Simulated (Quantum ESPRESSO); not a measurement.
# 1T-SnSSe, 1 layer: a series in biaxial strain, part 6 of 9

Wanted: a table for 1T-SnSSe, 1 layer against biaxial strain, and what can be fitted to it.

Quantum ESPRESSO 7.5; plane-wave DFT, PBE, GBRV ultrasoft pseudopotentials.

So far. Step 6 (Bands along a path, -4 %): Along this path the valence top lies at Γ and the conduction bottom at M. Step 8 (Band structure, -4 %): Along this path the valence top lies at Γ and the conduction bottom at M.

### 9. Relaxation with pw.x, -3 %

Level of this step: plane-wave DFT, PBE, GBRV ultrasoft pseudopotentials (Quantum ESPRESSO 7.5).

m1.relax.in

```
&control
  prefix = 'm1.relax'
  outdir = './out'
  pseudo_dir = './pseudo'
  nstep = 40
  forc_conv_thr = 0.0003
  calculation = 'relax'
  tstress = .true.
/
&system
  ibrav = 0
  nat = 3
  ntyp = 3
  ecutwfc = 50
  ecutrho = 250
  occupations = 'smearing'
  smearing = 'fd'
  degauss = 0.002
/
&electrons
  conv_thr = 1e-09
  mixing_beta = 0.4
  electron_maxstep = 120
  mixing_mode = 'plain'
/
&ions
/
ATOMIC_SPECIES
  Se  78.9710  se_pbe_v1.uspp.F.UPF
  Sn  118.7100  sn_pbe_v1.4.uspp.F.UPF
  S   32.0600  s_pbe_v1.4.uspp.F.UPF
CELL_PARAMETERS angstrom
  3.64903119607000 0.00000000000000 0.00000000000000
  -1.82451559755000 3.16015371516000 0.00000000000000
  0.00000000000000 0.00000000000000 17.04787102000000
ATOMIC_POSITIONS crystal
  Se  0.666666666700 0.333333333300 0.410376054200
  Sn  0.000000000000 0.000000000000 0.505617380500
  S   0.333333333300 0.666666666700 0.591603309700
K_POINTS automatic
  12 12 1 0 0 0
```

The run is started by

```bash
OMP_NUM_THREADS=1 mpirun -n 4 pw.x -nk 4 -in m1.relax.in > m1.relax.out
```

What it wrote:

```text
[banner, memory and clock lines left out]
Program PWSCF v.7.5 starts
[...]
Message from routine setup:
[...]
number of electrons       =        26.00
     number of Kohn-Sham states=           17
     kinetic-energy cutoff     =      50.0000  Ry
     charge density cutoff     =     250.0000  Ry
[...]
number of k points=    19  Fermi-Dirac smearing, width (Ry)=  0.0020
[...]
Dense  grid:    88549 G-vectors     FFT dimensions: (  36,  36, 180)
[...]
negative rho (up, down):  1.409E-04 0.000E+00
     Starting wfcs are   17 randomized atomic wfcs
[...]
negative rho (up, down):  6.193E-05 0.000E+00
[...]
estimated scf accuracy    <       0.48693156 Ry
[...]
negative rho (up, down):  1.132E-04 0.000E+00
[...]
estimated scf accuracy    <       0.07856676 Ry
[...]
negative rho (up, down):  1.575E-04 0.000E+00
[...]
estimated scf accuracy    <       0.02007557 Ry
[...]
negative rho (up, down):  1.841E-04 0.000E+00
[...]
estimated scf accuracy    <       0.01950298 Ry
[...]
negative rho (up, down):  2.227E-04 0.000E+00
[...]
estimated scf accuracy    <       0.00116706 Ry
[...]
negative rho (up, down):  2.330E-04 0.000E+00
[...]
estimated scf accuracy    <       0.00019411 Ry
[...]
negative rho (up, down):  2.376E-04 0.000E+00
[...]
estimated scf accuracy    <       0.00001106 Ry
[...]
negative rho (up, down):  2.398E-04 0.000E+00
[...]
estimated scf accuracy    <       0.00000492 Ry
[...]
negative rho (up, down):  2.411E-04 0.000E+00
[...]
estimated scf accuracy    <       0.00000098 Ry
[...]
negative rho (up, down):  2.419E-04 0.000E+00
[...]
estimated scf accuracy    <       0.00000011 Ry
[...]
negative rho (up, down):  2.423E-04 0.000E+00
[...]
estimated scf accuracy    <       0.00000005 Ry
[...]
negative rho (up, down):  2.426E-04 0.000E+00
[...]
estimated scf accuracy    <          3.5E-09 Ry
[...]
negative rho (up, down):  2.430E-04 0.000E+00
[...]
the Fermi energy is    -0.7694 ev
!    total energy              =    -227.01316510 Ry
     estimated scf accuracy    <          1.0E-10 Ry
     smearing contrib. (-TS)   =      -0.00000000 Ry
     internal energy E=F+TS    =    -227.01316510 Ry
[...]
one-electron contribution =    -696.63834056 Ry
     hartree contribution      =     355.69144975 Ry
     xc contribution           =     -81.28692363 Ry
     ewald contribution        =     195.22064935 Ry
     convergence has been achieved in  13 iterations
     negative rho (up, down):  2.430E-04 0.000E+00
[...]
Total force =     0.022873     Total SCF correction =     0.000025
[...]
negative rho (up, down):  2.430E-04 0.000E+00
[...]
negative rho (up, down):  2.425E-04 0.000E+00
[...]
negative rho (up, down):  2.421E-04 0.000E+00
[...]
estimated scf accuracy    <       0.00001131 Ry
[...]
negative rho (up, down):  2.423E-04 0.000E+00
[...]
estimated scf accuracy    <       0.00000226 Ry
[...]
negative rho (up, down):  2.426E-04 0.000E+00
[...]
estimated scf accuracy    <       0.00000049 Ry
[...]
negative rho (up, down):  2.428E-04 0.000E+00
[...]
estimated scf accuracy    <       0.00000027 Ry
[...]
negative rho (up, down):  2.429E-04 0.000E+00
[...]
estimated scf accuracy    <       0.00000004 Ry
[...]
negative rho (up, down):  2.430E-04 0.000E+00
[...]
estimated scf accuracy    <          2.5E-09 Ry
[...]
negative rho (up, down):  2.431E-04 0.000E+00
[...]
the Fermi energy is    -0.7631 ev
!    total energy              =    -227.01362607 Ry
     estimated scf accuracy    <          3.4E-10 Ry
     smearing contrib. (-TS)   =      -0.00000000 Ry
     internal energy E=F+TS    =    -227.01362607 Ry
[...]
one-electron contribution =    -695.05916428 Ry
     hartree contribution      =     354.90740655 Ry
     xc contribution           =     -81.27734546 Ry
     ewald contribution        =     194.41547713 Ry
     convergence has been achieved in   7 iterations
     negative rho (up, down):  2.431E-04 0.000E+00
[...]
Total force =     0.017446     Total SCF correction =     0.000091
[...]
negative rho (up, down):  2.431E-04 0.000E+00
[...]
negative rho (up, down):  2.427E-04 0.000E+00
[...]
negative rho (up, down):  2.422E-04 0.000E+00
[...]
estimated scf accuracy    <       0.00001378 Ry
[...]
negative rho (up, down):  2.424E-04 0.000E+00
[...]
estimated scf accuracy    <       0.00000276 Ry
[...]
negative rho (up, down):  2.427E-04 0.000E+00
[...]
estimated scf accuracy    <       0.00000060 Ry
[...]
negative rho (up, down):  2.429E-04 0.000E+00
[...]
estimated scf accuracy    <       0.00000032 Ry
[...]
negative rho (up, down):  2.430E-04 0.000E+00
[...]
estimated scf accuracy    <       0.00000005 Ry
[...]
negative rho (up, down):  2.431E-04 0.000E+00
[...]
estimated scf accuracy    <          2.8E-09 Ry
[...]
negative rho (up, down):  2.432E-04 0.000E+00
[...]
estimated scf accuracy    <          4.7E-10 Ry
[...]
negative rho (up, down):  2.432E-04 0.000E+00
[...]
the Fermi energy is    -0.7567 ev
!    total energy              =    -227.01399237 Ry
     estimated scf accuracy    <          2.4E-11 Ry
     smearing contrib. (-TS)   =      -0.00000000 Ry
     internal energy E=F+TS    =    -227.01399236 Ry
[...]
one-electron contribution =    -693.31332583 Ry
     hartree contribution      =     354.04071665 Ry
     xc contribution           =     -81.26682627 Ry
     ewald contribution        =     193.52544308 Ry
     convergence has been achieved in   8 iterations
     negative rho (up, down):  2.432E-04 0.000E+00
[...]
Total force =     0.011540     Total SCF correction =     0.000020
[...]
negative rho (up, down):  2.432E-04 0.000E+00
[...]
negative rho (up, down):  2.436E-04 0.000E+00
[...]
negative rho (up, down):  2.419E-04 0.000E+00
[...]
estimated scf accuracy    <       0.00003031 Ry
[...]
negative rho (up, down):  2.420E-04 0.000E+00
[...]
estimated scf accuracy    <       0.00000635 Ry
[...]
negative rho (up, down):  2.423E-04 0.000E+00
[...]
estimated scf accuracy    <       0.00000131 Ry
[...]
negative rho (up, down):  2.425E-04 0.000E+00
[...]
estimated scf accuracy    <       0.00000023 Ry
[...]
negative rho (up, down):  2.428E-04 0.000E+00
[...]
estimated scf accuracy    <       0.00000024 Ry
[...]
negative rho (up, down):  2.429E-04 0.000E+00
[...]
estimated scf accuracy    <          6.5E-09 Ry
[...]
negative rho (up, down):  2.429E-04 0.000E+00
[...]
estimated scf accuracy    <          1.1E-09 Ry
[...]
negative rho (up, down):  2.430E-04 0.000E+00
[...]
estimated scf accuracy    <          5.1E-11 Ry
[...]
negative rho (up, down):  2.431E-04 0.000E+00
[...]
the Fermi energy is    -0.7481 ev
!    total energy              =    -227.01426477 Ry
     estimated scf accuracy    <          6.1E-12 Ry
     smearing contrib. (-TS)   =      -0.00000000 Ry
     internal energy E=F+TS    =    -227.01426477 Ry
[...]
one-electron contribution =    -690.69222474 Ry
     hartree contribution      =     352.73926285 Ry
     xc contribution           =     -81.25117693 Ry
     ewald contribution        =     192.18987405 Ry
     convergence has been achieved in   9 iterations
     negative rho (up, down):  2.431E-04 0.000E+00
[...]
Total force =     0.002852     Total SCF correction =     0.000004
[...]
negative rho (up, down):  2.431E-04 0.000E+00
[...]
negative rho (up, down):  2.426E-04 0.000E+00
[...]
negative rho (up, down):  2.426E-04 0.000E+00
[...]
estimated scf accuracy    <       0.00000337 Ry
[...]
negative rho (up, down):  2.427E-04 0.000E+00
[...]
estimated scf accuracy    <       0.00000067 Ry
[...]
negative rho (up, down):  2.428E-04 0.000E+00
[...]
estimated scf accuracy    <       0.00000014 Ry
[...]
negative rho (up, down):  2.429E-04 0.000E+00
[...]
estimated scf accuracy    <       0.00000006 Ry
[...]
negative rho (up, down):  2.429E-04 0.000E+00
[...]
estimated scf accuracy    <       0.00000002 Ry
[...]
negative rho (up, down):  2.429E-04 0.000E+00
[...]
estimated scf accuracy    <          6.6E-10 Ry
[...]
negative rho (up, down):  2.429E-04 0.000E+00
[...]
estimated scf accuracy    <          9.3E-11 Ry
[...]
negative rho (up, down):  2.429E-04 0.000E+00
[...]
the Fermi energy is    -0.7454 ev
!    total energy              =    -227.01428282 Ry
     estimated scf accuracy    <          1.2E-11 Ry
     smearing contrib. (-TS)   =      -0.00000001 Ry
     internal energy E=F+TS    =    -227.01428281 Ry
[...]
one-electron contribution =    -689.83192096 Ry
     hartree contribution      =     352.31207482 Ry
     xc contribution           =     -81.24607606 Ry
     ewald contribution        =     191.75163940 Ry
     convergence has been achieved in   8 iterations
     negative rho (up, down):  2.429E-04 0.000E+00
[...]
Total force =     0.000050     Total SCF correction =     0.000008
[...]
negative rho (up, down):  2.429E-04 0.000E+00
[...]
```

Elapsed: 2.6 min, on 4 MPI ranks of Arm Neoverse N1, shared host; peak memory 0.67 GiB; 11 min of CPU time.

Relaxation path:

```csv
step,energy less that of the first step (eV),largest force (eV/Å)
1,0.0000,0.4190
2,-0.0063,0.3180
3,-0.0113,0.2106
4,-0.0150,0.0526
5,-0.0152,0.0010
```

The atoms that moved most (Å):

```csv
atom,dx,dy,dz,length
Se1,0.000,0.000,-0.037,0.037
S3,0.000,0.000,0.037,0.037
```

The relaxed structure:

```
Se Sn S
1.0
     3.64903    0.00000    0.00000
    -1.82452    3.16015    0.00000
     0.00000    0.00000   17.04787
Se Sn S
1 1 1
Direct
  0.66667 0.33333 0.40821
  0.00000 0.00000 0.50562
  0.33333 0.66667 0.59376
```

The relaxation lowers the energy by 5 meV an atom.

This step gave:

| Item | Value |
| --- | --- |
| free energy | -3088.6867 eV |
| Fermi energy | -0.7454 eV |

### 10. Self-consistent run, -3 %

m1.scf.in

```
&control
  prefix = 'm1.scf'
  outdir = './out'
  pseudo_dir = './pseudo'
  calculation = 'scf'
  tprnfor = .true.
  tefield = .true.
  dipfield = .true.
/
&system
  ibrav = 0
  nat = 3
  ntyp = 3
  ecutwfc = 40
  ecutrho = 200
  occupations = 'smearing'
  smearing = 'fd'
  degauss = 0.002
  edir = 3
  emaxpos = 0.97
  eopreg = 0.04
  eamp = 0.0
  nbnd = 17
/
&electrons
  conv_thr = 1e-09
  mixing_beta = 0.4
  electron_maxstep = 120
  mixing_mode = 'plain'
/
ATOMIC_SPECIES
  Se  78.9710  se_pbe_v1.uspp.F.UPF
  Sn  118.7100  sn_pbe_v1.4.uspp.F.UPF
  S   32.0600  s_pbe_v1.4.uspp.F.UPF
CELL_PARAMETERS angstrom
  3.64903119607000 0.00000000000000 0.00000000000000
  -1.82451559755000 3.16015371516000 0.00000000000000
  0.00000000000000 0.00000000000000 17.04787102000000
ATOMIC_POSITIONS crystal
  Se  0.666666666700 0.333333333300 0.408210664100
  Sn  0.000000000000 0.000000000000 0.505621567800
  S   0.333333333300 0.666666666700 0.593764512500
K_POINTS automatic
  12 12 1 0 0 0
```

The run is started by

```bash
OMP_NUM_THREADS=1 mpirun -n 4 pw.x -nk 4 -in m1.scf.in > m1.scf.out
```

What it wrote:

```text
[banner, memory and clock lines left out]
Program PWSCF v.7.5 starts
[...]
number of electrons       =        26.00
     number of Kohn-Sham states=           17
     kinetic-energy cutoff     =      40.0000  Ry
     charge density cutoff     =     200.0000  Ry
[...]
number of k points=    74  Fermi-Dirac smearing, width (Ry)=  0.0020
[...]
Dense  grid:    63361 G-vectors     FFT dimensions: (  32,  32, 150)
[...]
negative rho (up, down):  1.555E-04 0.000E+00
[...]
Starting wfcs are   17 randomized atomic wfcs
[...]
negative rho (up, down):  6.008E-05 0.000E+00
[...]
estimated scf accuracy    <       0.48637238 Ry
[...]
negative rho (up, down):  9.001E-05 0.000E+00
[...]
estimated scf accuracy    <       0.14069751 Ry
[...]
negative rho (up, down):  1.123E-04 0.000E+00
[...]
estimated scf accuracy    <       0.29924420 Ry
[...]
negative rho (up, down):  1.410E-04 0.000E+00
[...]
estimated scf accuracy    <       0.02193178 Ry
[...]
negative rho (up, down):  1.778E-04 0.000E+00
[...]
estimated scf accuracy    <       0.00159550 Ry
[...]
negative rho (up, down):  1.868E-04 0.000E+00
[...]
estimated scf accuracy    <       0.00047230 Ry
[...]
negative rho (up, down):  1.904E-04 0.000E+00
[...]
estimated scf accuracy    <       0.00003704 Ry
[...]
negative rho (up, down):  1.927E-04 0.000E+00
[...]
estimated scf accuracy    <       0.00000503 Ry
[...]
negative rho (up, down):  1.939E-04 0.000E+00
[...]
estimated scf accuracy    <       0.00000084 Ry
[...]
negative rho (up, down):  1.944E-04 0.000E+00
[...]
estimated scf accuracy    <       0.00000014 Ry
[...]
negative rho (up, down):  1.948E-04 0.000E+00
[...]
estimated scf accuracy    <       0.00000003 Ry
[...]
negative rho (up, down):  1.950E-04 0.000E+00
[...]
Total length         30.9272 bohr
[...]
estimated scf accuracy    <          1.1E-09 Ry
[...]
negative rho (up, down):  1.954E-04 0.000E+00
[...]
Computed dipole along edir(3) :
        Dipole               -0.0415 Ry au,         -0.1054 Debye
        Dipole field         -0.0004 Ry au,
        Potential amp.        0.0243 Ry
        Total length         30.9272 bohr
[...]
the Fermi energy is    -0.7440 ev
!    total energy              =    -227.00783518 Ry
     estimated scf accuracy    <          4.5E-10 Ry
     smearing contrib. (-TS)   =      -0.00000001 Ry
     internal energy E=F+TS    =    -227.00783518 Ry
[...]
one-electron contribution =    -689.82351518 Ry
     hartree contribution      =     352.31157871 Ry
     xc contribution           =     -81.24755442 Ry
     ewald contribution        =     191.75163942 Ry
     electric field correction =       0.00001630 Ry
     convergence has been achieved in  13 iterations
     negative rho (up, down):  1.954E-04 0.000E+00
[...]
Total force =     0.000455     Total SCF correction =     0.000056
[...]
```

The job ended after 1.7 min (4 MPI ranks; peak memory 0.44 GiB; 6.9 min of CPU time).

This step gave:

```
free energy                          : -3088.5989 eV
Fermi energy                         : -0.744 eV
dipole along the normal              : -0.02194 e·Å
valence top, on the run's zero       : -1.099 eV
conduction bottom, on the run's zero : -0.3930 eV
gap by band count                    : 0.7056 eV
```

### 11. Self-consistent run, -3 %

Level of this step: plane-wave DFT, PBE, PseudoDojo fully relativistic norm-conserving pseudopotentials (Quantum ESPRESSO 7.5).

m1.soc.in

```
&control
  prefix = 'm1.soc'
  outdir = './out'
  pseudo_dir = './pseudo'
  calculation = 'scf'
  tprnfor = .true.
/
&system
  ibrav = 0
  nat = 3
  ntyp = 3
  ecutwfc = 78
  ecutrho = 312
  occupations = 'smearing'
  smearing = 'fd'
  degauss = 0.002
  noncolin = .true.
  lspinorb = .true.
  nbnd = 42
/
&electrons
  conv_thr = 1e-07
  mixing_beta = 0.4
  electron_maxstep = 120
  mixing_mode = 'plain'
/
ATOMIC_SPECIES
  Se  78.9710  Se.dojo-fr-pbe-0.4-standard.upf
  Sn  118.7100  Sn.dojo-fr-pbe-0.4-standard.upf
  S   32.0600  S.dojo-fr-pbe-0.4-standard.upf
CELL_PARAMETERS angstrom
  3.64903119607000 0.00000000000000 0.00000000000000
  -1.82451559755000 3.16015371516000 0.00000000000000
  0.00000000000000 0.00000000000000 17.04787102000000
ATOMIC_POSITIONS crystal
  Se  0.666666666700 0.333333333300 0.408210664100
  Sn  0.000000000000 0.000000000000 0.505621567800
  S   0.333333333300 0.666666666700 0.593764512500
K_POINTS automatic
  6 6 1 0 0 0
```

The run is started by

```bash
OMP_NUM_THREADS=1 mpirun -n 4 pw.x -nk 2 -in m1.soc.in > m1.soc.out
```

What it wrote:

```text
[banner, memory and clock lines left out]
Program PWSCF v.7.5 starts
[...]
Message from routine setup:
[...]
number of electrons       =        36.00
     number of Kohn-Sham states=           42
     kinetic-energy cutoff     =      78.0000  Ry
     charge density cutoff     =     312.0000  Ry
[...]
number of k points=     7  Fermi-Dirac smearing, width (Ry)=  0.0020
[...]
Dense  grid:   123583 G-vectors     FFT dimensions: (  40,  40, 192)
[...]
negative rho (up, down):  1.137E-05 0.000E+00
     Starting wfcs are   44 randomized atomic wfcs
[...]
negative rho (up, down):  3.535E-06 0.000E+00
[...]
estimated scf accuracy    <       0.10682661 Ry
[...]
negative rho (up, down):  1.964E-06 0.000E+00
[...]
estimated scf accuracy    <       0.02576559 Ry
[...]
negative rho (up, down):  1.075E-06 0.000E+00
[...]
estimated scf accuracy    <       0.01604595 Ry
[...]
negative rho (up, down):  3.753E-07 0.000E+00
[...]
estimated scf accuracy    <       0.00507955 Ry
[...]
estimated scf accuracy    <       0.00036362 Ry
[...]
estimated scf accuracy    <       0.00005762 Ry
[...]
estimated scf accuracy    <       0.00000389 Ry
[...]
estimated scf accuracy    <       0.00000037 Ry
[...]
the Fermi energy is    -0.2815 ev
!    total energy              =    -422.10562036 Ry
     estimated scf accuracy    <       0.00000006 Ry
     smearing contrib. (-TS)   =      -0.00000015 Ry
     internal energy E=F+TS    =    -422.10562021 Ry
[...]
one-electron contribution =   -1355.14077785 Ry
     hartree contribution      =     681.04595516 Ry
     xc contribution           =     -98.90610277 Ry
     ewald contribution        =     350.89530524 Ry
     convergence has been achieved in   9 iterations
[...]
Total force =     0.001673     Total SCF correction =     0.001679
[...]
```

It took 83 s on 4 MPI ranks; peak memory 0.93 GiB; 5.5 min of CPU time.

Numbers from this step:

| Item | Value |
| --- | --- |
| free energy | -5743.0395 eV |
| Fermi energy | -0.2815 eV |
| valence top, on the run's zero | -0.5458 eV |
| conduction bottom, on the run's zero | 0.01279 eV |
| gap by band count | 0.5586 eV |

(Continued in part 7 of 9.)

[Logs are printed without paths, hosts, clocks, repeated set-up lines and the standing remarks that a program may print on its own settings, such as how far it seeks lower states.]

[Hosts, paths, dates, database ids (printed as entryN), source tags and the programs' standing remarks are cut or masked in the printed files.]

[Maps of the electrostatic potential energy from the unnamed code leave out the sawtooth potential of an applied field or a dipole correction, so their vacuum need not be flat; planar profiles and work functions include it.]
